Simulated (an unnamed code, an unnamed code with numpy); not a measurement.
# Si (3C polytype, cell built by hand): Seebeck coefficient, 600 K against p-type doping, fitted and tested on a withheld row

System: Si (3C polytype, cell built by hand), 2 Si in the cell, space group Fd-3m. Cell as run: a = 3.850, b = 3.850, c = 3.850 Å, angles 60.0, 60.0, 60.0°, 2 atoms. From the study “Band extrema and thermoelectric coefficients of Si (3C polytype, cell built by hand)”.

Method: DFT r2SCAN, scalar-relativistic, plane waves, PAW; PAW set soft_1 (unnamed code). Settings shared by all rows: cutoff 500 eV. At 300 K and 1e18 cm⁻³ the holes give a Lorenz number of 2.15e-8 V²/K², against 1.86e-8 for one parabolic band: non-parabolic or further bands raise it, and so does an edge that the interpolation resolves poorly, so the value is rough. Semilocal functionals usually give gaps that are too small, and light masses that are too light along with them. Without spin–orbit coupling the valence top is threefold; the coupling would split off one band and change the heavy-hole masses. The cell was built by hand with ideal stacking and relaxed free-standing, without a substrate.

Boltzmann transport in rigid bands with a constant relaxation time, without phonon drag. Mean of the diagonal.

Results; the value marked ? is withheld:

| p-type doping (cm⁻³) | Seebeck coefficient, 600 K (μV/K) |
| --- | --- |
| 1.000e17 | 556.4 |
| 1.000e18 | 602.5 |
| 3.000e18 | 511.5 |
| 1.000e19 | ? |
| 3.000e19 | 315.3 |
| 1.000e20 | 215.4 |
| 3.000e20 | 130.4 |
| 1.000e21 | 65.4 |

**Question.** Fit the rows given and predict the Seebeck coefficient, 600 K at p-type doping = 1.000e19 cm⁻³.

**Law.** For a non-degenerate semiconductor the Seebeck coefficient moves by (k/e) ln 10 = 198 μV/K for each decade of carriers, a straight line in log10 n. Only rows with |S| over 200 μV/K (a picked bound, near the onset of degeneracy) and past any maximum of |S| are used. In symbols, S = c0 + c1 log10 n, with Seebeck coefficient, 600 K in μV/K.

**Fit.** Least squares on 3 rows: the means are 19.318 for log10 n and 347.4 for the value; the sums about the means are Sxx = 1.19769 and Sxy = -233.136. So c1 = Sxy/Sxx = -194.655 and c0 = 347.4 − c1 × 19.318 = 4107.75.

| p-type doping (cm⁻³) | log10 n | computed | fit | computed − fit |
| --- | --- | --- | --- | --- |
| 3.000e18 | 18.477 | 511.5 | 511.11 | 0.39 |
| 3.000e19 | 19.477 | 315.3 | 316.45 | -1.15 |
| 1.000e20 | 20 | 215.4 | 214.65 | 0.75 |

The slope is -195 μV/K a decade, 98 % of the non-degenerate 198.

**Prediction.** At p-type doping = 1.000e19 cm⁻³, log10 n = 19, so the law predicts 409.30 μV/K. The computed value is 408.6 μV/K, 0.70 below the prediction (0.2 % of it). The row lies between fitted rows, so this is an interpolation.

Wall times in the study that this comes from, which may hold more runs than are used here (unnamed code, r2SCAN, Si, 2 atoms, cutoff 500 eV), all on 4 threads of Intel Xeon at 2.50GHz (Skylake/Cascade Lake), shared host:

| run | k-mesh | dense mesh | runs | wall time |
| --- | --- | --- | --- | --- |
| SCF | 6×6×6 | – | 1 | 1.4 s |
| cell relaxation | 8×8×8 | – | 2 | 3.2 to 5.7 s each |
| SCF, dense-mesh levels and bands, from a saved state | 8×8×8 | 18×18×18 | 1 | 4.7 s |
| SCF and states at listed k-points, from a saved state | 8×8×8 | – | 3 | 2.2 to 3.2 s each |

Each time is that of one step. Some steps read the files of earlier runs, which need not all be listed here.

[Hosts, paths, dates, database ids (printed as entryN), source tags and the programs' standing remarks are cut or masked in the printed files.]
